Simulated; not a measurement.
# Metal on semiconductor: SiC/AlN/Zr, part 4 of 5

Wanted: barrier heights, local density of states and T(E) for SiC/AlN/Zr. The semiconductor is SiC zinc blende(111), undoped, with its far face capped by hydrogen, and the metal is Zr hcp(0001), with AlN wurtzite(0001) between them (whole bilayers). After relaxation the nearest pair at the metal is Zr–Al at 3.11 Å, at a slant. The common net has a side of 3.097 Å, which strains the semiconductor by +0.0 %, the layer between by -1.1 % and the metal by -4.1 %, against typed lattice constants near PBE's. The first steps treat the bulk crystals alone.

PBE DFT, plane waves, PAW files (the session's first sound run).

So far, transmission at the Fermi level (a spin, zone mean): step 5 (the contact's transmission, atomic planes in the barrier 4 …) 0.00557. Also channels of the lower lead: step 5 0.0278.

## (6) T(E) from the semiconductor into the metal, atomic planes in the barrier 8, gap between the electrodes 12.7 Å

Level of this step: PBE DFT, plane waves, PAW files; ballistic transmission by layer matching between semi-infinite leads.

System of this step: SiC/AlN/Zr. The cell holds 35 atoms: 7 C, 7 Si, 4 N, 4 Al, 12 Zr and 1 H. Cell: a = 3.097 Å, b = 3.097 Å, c = 73.208 Å, α = 90.0°, β = 90.0°, γ = 120.0°. Regions: left electrode, 14 atoms (7 C and 7 Si); barrier, 8 atoms (4 N and 4 Al); right electrode, 12 atoms (12 Zr). Vacuum lies along c.

A thicker layer between them.

input.yaml reads:

```yaml
crystal:
  lattice:
    - [3.097, 0.0, 0.0]
    - [-1.5485, 2.6820806755, 0.0]
    - [0.0, 0.0, 73.2075762484]
  atoms:
    - { symbol: C, position: [0.66666667, 0.33333333, 0.1106442859] }
    - { symbol: Si, position: [0.0, 0.0, 0.1192787657] }
    - { symbol: C, position: [0.0, 0.0, 0.1451854163] }
    - { symbol: Si, position: [0.33333333, 0.66666667, 0.153819896] }
    - { symbol: C, position: [0.33333333, 0.66666667, 0.1797265466] }
    - { symbol: Si, position: [0.66666667, 0.33333333, 0.1883610263] }
    - { symbol: C, position: [0.66666667, 0.33333333, 0.2142676769] }
    - { symbol: Si, position: [0.0, 0.0, 0.2229021566] }
    - { symbol: C, position: [0.0, 0.0, 0.2488088072] }
    - { symbol: Si, position: [0.33333333, 0.66666667, 0.2574432869] }
    - { symbol: C, position: [0.33333333, 0.66666667, 0.2833499375] }
    - { symbol: Si, position: [0.66666667, 0.33333333, 0.2919844172] }
    - { symbol: C, position: [0.66666667, 0.33333333, 0.3181176681] }
    - { symbol: Si, position: [0.0, 0.0, 0.3260868439] }
    - { symbol: "N", position: [0.0, 0.0, 0.3508671776] }
    - { symbol: Al, position: [0.33333333, 0.66666667, 0.3600745713] }
    - { symbol: "N", position: [0.33333333, 0.66666667, 0.385598317] }
    - { symbol: Al, position: [0.0, 0.0, 0.394848599] }
    - { symbol: "N", position: [0.0, 0.0, 0.4203849407] }
    - { symbol: Al, position: [0.33333333, 0.66666667, 0.4296127392] }
    - { symbol: "N", position: [0.33333333, 0.66666667, 0.4551547769] }
    - { symbol: Al, position: [0.0, 0.0, 0.4647801772] }
    - { symbol: Zr, position: [0.33333333, 0.66666667, 0.4995229676] }
    - { symbol: Zr, position: [0.66666667, 0.33333333, 0.5353534023] }
    - { symbol: Zr, position: [0.33333333, 0.66666667, 0.5725843423] }
    - { symbol: Zr, position: [0.66666667, 0.33333333, 0.6094506911] }
    - { symbol: Zr, position: [0.33333333, 0.66666667, 0.6463170399] }
    - { symbol: Zr, position: [0.66666667, 0.33333333, 0.6831833886] }
    - { symbol: Zr, position: [0.33333333, 0.66666667, 0.7200497374] }
    - { symbol: Zr, position: [0.66666667, 0.33333333, 0.7569160862] }
    - { symbol: Zr, position: [0.33333333, 0.66666667, 0.793782435] }
    - { symbol: Zr, position: [0.66666667, 0.33333333, 0.8306487837] }
    - { symbol: Zr, position: [0.33333333, 0.66666667, 0.8675151325] }
    - { symbol: Zr, position: [0.66666667, 0.33333333, 0.9043814813] }
    - { symbol: H, position: [0.66666667, 0.33333333, 0.0956185187] }
kpoints:
  mp_grid: { grid: [12, 12, 1] }
scf:
  occupations: { method: fermi_dirac, width: 0.1 }
  max_iter: 150
hamiltonian:
  xc: pbe
efield:
  axis: 3
  dipole_correction: true
output:
  transmission:
    kmesh: [18, 18]
    e_range: [-2.5, 2.5]
    de: 0.05
    leads: [[5, 7], [28, 30]]
  dos: { projected: true, e_range: [-6, 5], de: 0.05 }
  write_potential: true
  write_density: true
  volumetric_format: npy
```

Started as:

```sh
$ dft run input.yaml --threads 4 --pin off --max-ram 16384MiB --backend cpu --events-out ev --progress --plain --runs-dir out
```

Numbers of over 12 decimals in the logs are rounded to 6 here.

Log:

```text
[...]
Crystal: 35 atoms, lattice volume = 608.092 Å³
Basis set: ecut = 420 eV, 11813 PW (Γ)
Bands: 152, of which v1, the nominal top of the filled ones, is band 117 counted from 1 (116 counted from 0)
Symmetry: 6 space group operations
[...]
k-points: 19 of 144 (time reversal used)
[...]
SCF iter   1: F=—  HF=-60127.847910 eV  |F-HF|=—  |Δ(HF+E_count)|=         —  Δρ=6.93e-3  dr2=9.72e1  ethr=1.77e-3  p=-0.013 e·Å  D=-3.73e-3 V/Å  ΔV_dip=0.27 eV  dr2_dipole=1.15e2  V_vac-E_F(+/−)=4.18/4.05 eV  ⟨swp⟩=8.4  Hψ=14294  notcnv=0  defer=26
[...]
SCF iter  15: F=-60127.277601 eV  HF=-60127.277601 eV  |F-HF|=1.18e-8  |Δ(HF+E_count)|=   3.94e-9  Δρ=4.04e-7  dr2=1.22e-8  ethr=4.29e-11  p=-0.067 e·Å  D=-1.98e-2 V/Å  ΔV_dip=1.45 eV  dr2_dipole=5.94e-10  V_vac-E_F(+/−)=4.07/2.76 eV  ⟨swp⟩=7.5  Hψ=4345  notcnv=0
[...]
SCF 1 converged in 15 iterations: F = -60127.277601 eV  dr2 = 1.22e-8
[...]
transmission: 241 of 2405 steps passed
transmission: 481 of 2405 steps passed
[...]
transmission: 2405 of 2405 steps passed
[...]
SCF converged after 15 iterations
Free energy (F): -60127.277601 eV
[...]
Internal energy: -60126.762494 eV  (E = F + TS)
E sigma→0 (E₀):  -60127.020048 eV
Entropy (-TS):   -0.515107 eV (-14.717 meV/atom)
Fermi energy:    9.902366 eV
Dipole field:    D = -0.019863 V/Å  (p = -0.066751 e·Å, saw-weighted, corrected)
Work function:   Φ+ = 4.0690 eV (in doubt: plateau slope 9.1e-1 eV/Å)   Φ− = 2.7597 eV (in doubt: plateau slope 1.5e-2 eV/Å)
[...]
--- Band table (eV; the first three rows and the last of 19) ---
  k-point 0: bands = [... 113 lower, 10.1937, 10.2600, 10.4222, 10.5586, 10.9466, 10.9466, 10.9511, 10.9511, ... 31 higher]
  k-point 1: bands = [... 113 lower, 10.1311, 10.1745, 10.2261, 10.2763, 10.7018, 10.7122, 10.7642, 10.7964, ... 31 higher]
  k-point 2: bands = [... 113 lower, 9.8761, 9.9185, 9.9823, 10.0434, 10.1959, 10.2444, 10.3755, 10.4375, ... 31 higher]
  k-point 18: bands = [... 113 lower, 9.0730, 9.2422, 9.3218, 9.6024, 10.0117, 10.0200, 10.0223, 10.0328, ... 31 higher]
--- Transmission ---
  basis      : 73 plane waves across, 65 finite elements along
  points     : 37, standing for a mesh of 18 x 18
[...]
channels       : 2.777778e-2 a spin
[...]
slowest decay  : 0.0690 /Å at (0.4444, 0.0556)
[...]
channels       : 7.191358e-1 a spin
[...]
slowest decay  : 0.0082 /Å at (0.1667, 0.0556)
  junction   : crystal 0 to crystal 1, 16.95 to 49.36 Å
    transmission   : 3.004340e-5 a spin
[...]
```

Elapsed: 5 min, on 4 threads of Arm Neoverse V1, shared host; peak memory 3.3 GiB; 17 min of CPU time.

This step gave:

```
free energy                                         : -60127.2776 eV
Fermi energy                                        : 9.902 eV
transmission at the Fermi level (a spin, zone mean) : 3.00e-5
potential step in the lower lead                    : 125.5 meV
potential step in the upper lead                    : 7.1 meV
```

One spin. The transmission, zone mean by energy, zero at the Fermi level:

```
energy (eV)  transmission, zone mean
     -2.400                   3.8e-5
     -2.200                   1.6e-5
     -2.000                   3.6e-6
     -1.800                   2.1e-7
     -1.600                        0
     -1.400                        0
     -1.200                        0
     -1.000                        0
     -0.800                        0
     -0.600                        0
     -0.400                        0
     -0.200                        0
      0.000                   3.0e-5
      0.200                   2.4e-5
      0.400                        0
      0.600                   3.3e-4
      0.800                   5.9e-4
      1.000                  0.00179
      1.200                  0.00268
      1.400                  0.00252
      1.600                  0.00407
      1.800                   0.0127
      2.000                   0.0860
      2.200                   0.0742
      2.400                    0.116
```

One spin. The open channels, zone mean by energy, zero at the Fermi level:

```
energy (eV)  lower lead  upper lead
     -2.400       0.787       0.833
     -2.200       0.620       0.917
     -2.000       0.435        0.75
     -1.800       0.287       0.590
     -1.600      0.0648       0.590
     -1.400           0       0.645
     -1.200           0       0.787
     -1.000           0       0.991
     -0.800           0        1.18
     -0.600           0        1.32
     -0.400           0       0.917
     -0.200           0       0.682
      0.000      0.0278       0.719
      0.200      0.0648        1.13
      0.400       0.120        1.21
      0.600       0.176        1.16
      0.800       0.213        1.10
      1.000       0.306       0.991
      1.200       0.343       0.840
      1.400       0.361        1.02
      1.600       0.472       0.997
      1.800       0.565        1.13
      2.000       0.602        1.29
      2.200       0.639        1.20
      2.400       0.843        1.13
```

Transmission over k1 and k2. At 0.0000 eV from the Fermi level.

Values in units of 1e-3, 12 rows by 16 columns, each cell a mean:
```
0.1 0.4 0.0 0.0 0.0 0.0 0.0 0.0 0.5 0.0 0.0 0.0 0.0 0.0 0.0 0.0
0.0 0.0 0.0 0.0 0.0 0.0 0.0 0.0 0.0 0.0 0.0 0.0 0.0 0.0 0.0 0.0
0.0 0.0 0.0 0.0 0.0 0.0 0.0 0.0 0.0 0.0 0.0 0.0 0.0 0.0 0.0 0.0
0.0 0.0 0.0 0.0 0.0 0.0 0.0 0.0 0.0 0.0 0.0 0.0 0.0 0.0 0.0 0.0
0.0 0.0 0.0 0.0 0.0 0.0 0.0 0.0 0.0 0.0 0.0 0.0 0.0 0.0 0.0 0.0
1.0 0.4 0.0 0.0 0.0 0.0 0.0 0.0 0.0 0.0 0.0 0.0 0.0 0.0 0.0 0.5
0.0 0.0 0.0 0.0 0.0 0.0 0.0 0.0 0.0 0.0 0.0 0.0 0.0 0.0 0.0 0.0
0.0 0.0 0.0 0.0 0.0 0.0 0.0 0.0 0.0 0.0 0.0 0.0 0.0 0.0 0.0 0.0
0.0 0.0 0.0 0.0 0.0 0.0 0.0 0.0 0.0 0.0 0.0 0.0 0.0 0.0 0.0 0.0
0.0 0.0 0.0 0.0 0.0 0.0 0.0 0.0 0.0 0.0 0.0 0.0 0.0 0.0 0.0 0.0
0.0 0.0 0.0 0.0 0.0 0.0 0.0 0.0 0.2 0.0 0.0 0.0 0.0 0.0 0.0 0.2
1.0 0.0 0.0 0.0 0.0 0.0 0.0 0.0 1.2 0.0 0.0 0.0 0.0 0.0 0.0 0.2
```
Columns: k1 (b1) from -0.5 to 0.444; rows upwards: k2 (b2) from -0.5 to 0.444.

Projected DOS an atom over height of the atomic layer and energy from the Fermi level. Layers: H C Si C Si C Si C Si C Si C Si C Si N Al N Al N Al N Al Zr Zr Zr Zr Zr Zr Zr Zr Zr Zr Zr Zr; projections on atoms miss part of the total, and the computed bands can run out at the top of the range; a column is the mean of 3 neighbouring layers, the last of those left over.

Ten even steps from '0' (0.00 states/eV) to '9' (1.66 states/eV), each cell a mean:
```
100122125446
011112124446
000001037777
000010027776
000000027777
000000039999
000000039999
000000025449
000000038877
000000038789
000000027776
000000036666
121100037777
121200047776
242310034442
132310231221
132322431111
232323530000
133335210000
122325220000
121224110000
222225120000
```
Columns: height of the atomic layer (Å) from 7.94 to 64.9 (not evenly spaced); rows upwards: energy from the Fermi level (eV) from -6 to 2.9.

The semiconductor's channels close between -1.55 and -0.15 eV. In the worse lead the potential repeats within 126 meV, which the program flags as too much for a lead, so a field runs through the lead, as a polar stacking gives, or the lead is short. At one or more of this run's solves the program warned of density in the dipole ramp over its bound, where dipole, forces and levels can be off.

## (7) T(E) from the semiconductor into the metal, atomic planes in the barrier 12, gap between the electrodes 17.79 Å

System of this step: SiC/AlN/Zr. The cell holds 39 atoms: 7 C, 7 Si, 6 N, 6 Al, 12 Zr and 1 H. Cell: a = 3.097 Å, b = 3.097 Å, c = 78.300 Å, α = 90.0°, β = 90.0°, γ = 120.0°. Regions: left electrode, 14 atoms (7 C and 7 Si); barrier, 12 atoms (6 N and 6 Al); right electrode, 12 atoms (12 Zr). Vacuum lies along c.

A thicker layer between them.

input.yaml reads:

```yaml
crystal:
  lattice:
    - [3.097, 0.0, 0.0]
    - [-1.5485, 2.6820806755, 0.0]
    - [0.0, 0.0, 78.2996360864]
  atoms:
    - { symbol: C, position: [0.66666667, 0.33333333, 0.1034487567] }
    - { symbol: Si, position: [0.0, 0.0, 0.1115217103] }
    - { symbol: C, position: [0.0, 0.0, 0.1357435738] }
    - { symbol: Si, position: [0.33333333, 0.66666667, 0.1438165275] }
    - { symbol: C, position: [0.33333333, 0.66666667, 0.168038391] }
    - { symbol: Si, position: [0.66666667, 0.33333333, 0.1761113446] }
    - { symbol: C, position: [0.66666667, 0.33333333, 0.2003332081] }
    - { symbol: Si, position: [0.0, 0.0, 0.2084061618] }
    - { symbol: C, position: [0.0, 0.0, 0.2326280253] }
    - { symbol: Si, position: [0.33333333, 0.66666667, 0.240700979] }
    - { symbol: C, position: [0.33333333, 0.66666667, 0.2649228424] }
    - { symbol: Si, position: [0.66666667, 0.33333333, 0.2729957961] }
    - { symbol: C, position: [0.66666667, 0.33333333, 0.2974295234] }
    - { symbol: Si, position: [0.0, 0.0, 0.3048804398] }
    - { symbol: "N", position: [0.0, 0.0, 0.3280492342] }
    - { symbol: Al, position: [0.33333333, 0.66666667, 0.3366578436] }
    - { symbol: "N", position: [0.33333333, 0.66666667, 0.3605217036] }
    - { symbol: Al, position: [0.0, 0.0, 0.369170412] }
    - { symbol: "N", position: [0.0, 0.0, 0.393046049] }
    - { symbol: Al, position: [0.33333333, 0.66666667, 0.4016737361] }
    - { symbol: "N", position: [0.33333333, 0.66666667, 0.4255546986] }
    - { symbol: Al, position: [0.0, 0.0, 0.434203407] }
    - { symbol: "N", position: [0.0, 0.0, 0.4580790439] }
    - { symbol: Al, position: [0.33333333, 0.66666667, 0.4667067311] }
    - { symbol: "N", position: [0.33333333, 0.66666667, 0.4905876935] }
    - { symbol: Al, position: [0.0, 0.0, 0.4995871253] }
    - { symbol: Zr, position: [0.33333333, 0.66666667, 0.5320704879] }
    - { symbol: Zr, position: [0.66666667, 0.33333333, 0.5655707621] }
    - { symbol: Zr, position: [0.33333333, 0.66666667, 0.6003804626] }
    - { symbol: Zr, position: [0.66666667, 0.33333333, 0.6348492823] }
    - { symbol: Zr, position: [0.33333333, 0.66666667, 0.669318102] }
    - { symbol: Zr, position: [0.66666667, 0.33333333, 0.7037869217] }
    - { symbol: Zr, position: [0.33333333, 0.66666667, 0.7382557414] }
    - { symbol: Zr, position: [0.66666667, 0.33333333, 0.7727245611] }
    - { symbol: Zr, position: [0.33333333, 0.66666667, 0.8071933808] }
    - { symbol: Zr, position: [0.66666667, 0.33333333, 0.8416622005] }
    - { symbol: Zr, position: [0.33333333, 0.66666667, 0.8761310202] }
    - { symbol: Zr, position: [0.66666667, 0.33333333, 0.9105998399] }
    - { symbol: H, position: [0.66666667, 0.33333333, 0.0894001601] }
kpoints:
  mp_grid: { grid: [12, 12, 1] }
scf:
  occupations: { method: fermi_dirac, width: 0.1 }
  max_iter: 150
hamiltonian:
  xc: pbe
efield:
  axis: 3
  dipole_correction: true
output:
  transmission:
    kmesh: [18, 18]
    e_range: [-2.5, 2.5]
    de: 0.05
    leads: [[5, 7], [32, 34]]
  dos: { projected: true, e_range: [-6, 5], de: 0.05 }
  write_potential: true
  write_density: true
  volumetric_format: npy
```

Log:

```text
[...]
Crystal: 39 atoms, lattice volume = 650.388 Å³
Basis set: ecut = 420 eV, 12657 PW (Γ)
Bands: 164, of which v1, the nominal top of the filled ones, is band 125 counted from 1 (124 counted from 0)
Symmetry: 6 space group operations
[...]
k-points: 19 of 144 (time reversal used)
[...]
points     : 37, standing for a mesh of 18 x 18
[...]
channels       : 2.777778e-2 a spin
[...]
slowest decay  : 0.0708 /Å at (0.4444, 0.0556)
[...]
channels       : 7.191358e-1 a spin
[...]
slowest decay  : 0.0082 /Å at (0.1667, 0.0556)
  junction   : crystal 0 to crystal 1, 16.95 to 54.45 Å
    transmission   : 8.286833e-7 a spin
[...]
[key lines of the parts left out:]
SCF converged after 16 iterations
Free energy (F): -61975.707350 eV
Fermi energy:    9.905882 eV
Dipole field:    D = -0.018017 V/Å  (p = -0.064757 e·Å, saw-weighted, corrected)
Work function:   Φ+ = 3.9359 eV (in doubt: plateau slope 1.5e0 eV/Å)   Φ− = 2.7712 eV (in doubt: plateau slope 2.6e-2 eV/Å)
```

The job ended after 6.3 min (4 threads; peak memory 3.7 GiB).

One spin. Transmission, zone mean against energy, zero at the Fermi level:

```
energy (eV)  transmission, zone mean
      -2.50                   1.6e-6
      -2.35                   7.0e-7
      -2.25                   4.2e-7
      -2.10                   1.6e-7
      -1.95                   4.1e-8
      -1.80                   5.8e-9
      -1.70                        0
      -1.55                        0
      -1.40                        0
      -1.30                        0
      -1.15                        0
      -1.00                        0
      -0.90                        0
      -0.75                        0
      -0.60                        0
      -0.45                        0
      -0.35                        0
      -0.20                        0
      -0.05                   2.5e-7
       0.00                   8.3e-7
       0.05                   1.3e-6
       0.20                   6.6e-7
       0.35                        0
       0.45                   8.8e-7
       0.60                   5.5e-6
       0.75                   8.8e-6
       0.90                   1.3e-5
       1.00                   5.1e-5
       1.15                   1.0e-4
       1.30                   2.1e-4
       1.40                   3.1e-4
       1.55                   9.8e-4
       1.70                  0.00850
       1.80                  0.00252
       1.95                  0.00522
       2.10                   0.0277
       2.25                   0.0752
       2.35                   0.0781
       2.50                   0.0910
```

The semiconductor's channels close between -1.55 and -0.15 eV. In the worse lead the potential repeats within 125 meV, which the program flags as too much for a lead, so a field runs through the lead, as a polar stacking gives, or the lead is short. At one or more of this run's solves the program warned of density in the dipole ramp over its bound, where dipole, forces and levels can be off.

## (8) Side by side

Times are for 4 threads of Arm Neoverse V1, shared host. Results by setting:

```
no.  gap between the electrodes (Å)  potential step in the lower lead (meV)     time  memory (GiB)
  1                             7.6                                   124.3  4.7 min           2.9
  2                            12.7                                   125.5    5 min           3.3
  3                           17.79                                   124.9  6.3 min           3.7
```

The runs together. The transmission, zone mean by energy, zero at the Fermi level:

```
energy (eV)      7.6     12.7    17.79
     -2.400  0.00832   3.8e-5   8.4e-7
     -2.200  0.00373   1.6e-5   3.3e-7
     -2.000   6.8e-4   3.6e-6   7.5e-8
     -1.800   3.8e-5   2.1e-7   5.8e-9
     -1.600        0        0        0
     -1.400        0        0        0
     -1.200        0        0        0
     -1.000        0        0        0
     -0.800        0        0        0
     -0.600        0        0        0
     -0.400        0        0        0
     -0.200        0        0        0
      0.000  0.00557   3.0e-5   8.3e-7
      0.100   0.0179   9.8e-5   3.0e-6
      0.200  0.00241   2.4e-5   6.6e-7
      0.400        0        0        0
      0.600   0.0181   3.3e-4   5.5e-6
      0.800   0.0191   5.9e-4   7.0e-6
      1.000   0.0210  0.00179   5.1e-5
      1.200   0.0200  0.00268   1.5e-4
      1.400   0.0215  0.00252   3.1e-4
      1.600   0.0255  0.00407  0.00359
      1.800   0.0405   0.0127  0.00252
      2.000   0.0836   0.0860  0.00750
      2.100    0.118   0.0691   0.0277
      2.200    0.106   0.0742   0.0665
      2.350    0.106    0.111   0.0781
      2.400   0.0921    0.116   0.0825
```

(Part 4 of 5 ends here.)

[Logs are printed without paths, hosts, clocks, repeated set-up lines and the standing remarks that a program may print on its own settings, such as how far it seeks lower states.]

[Hosts, paths, dates, database ids (printed as entryN), source tags and the programs' standing remarks are cut or masked in the printed files.]
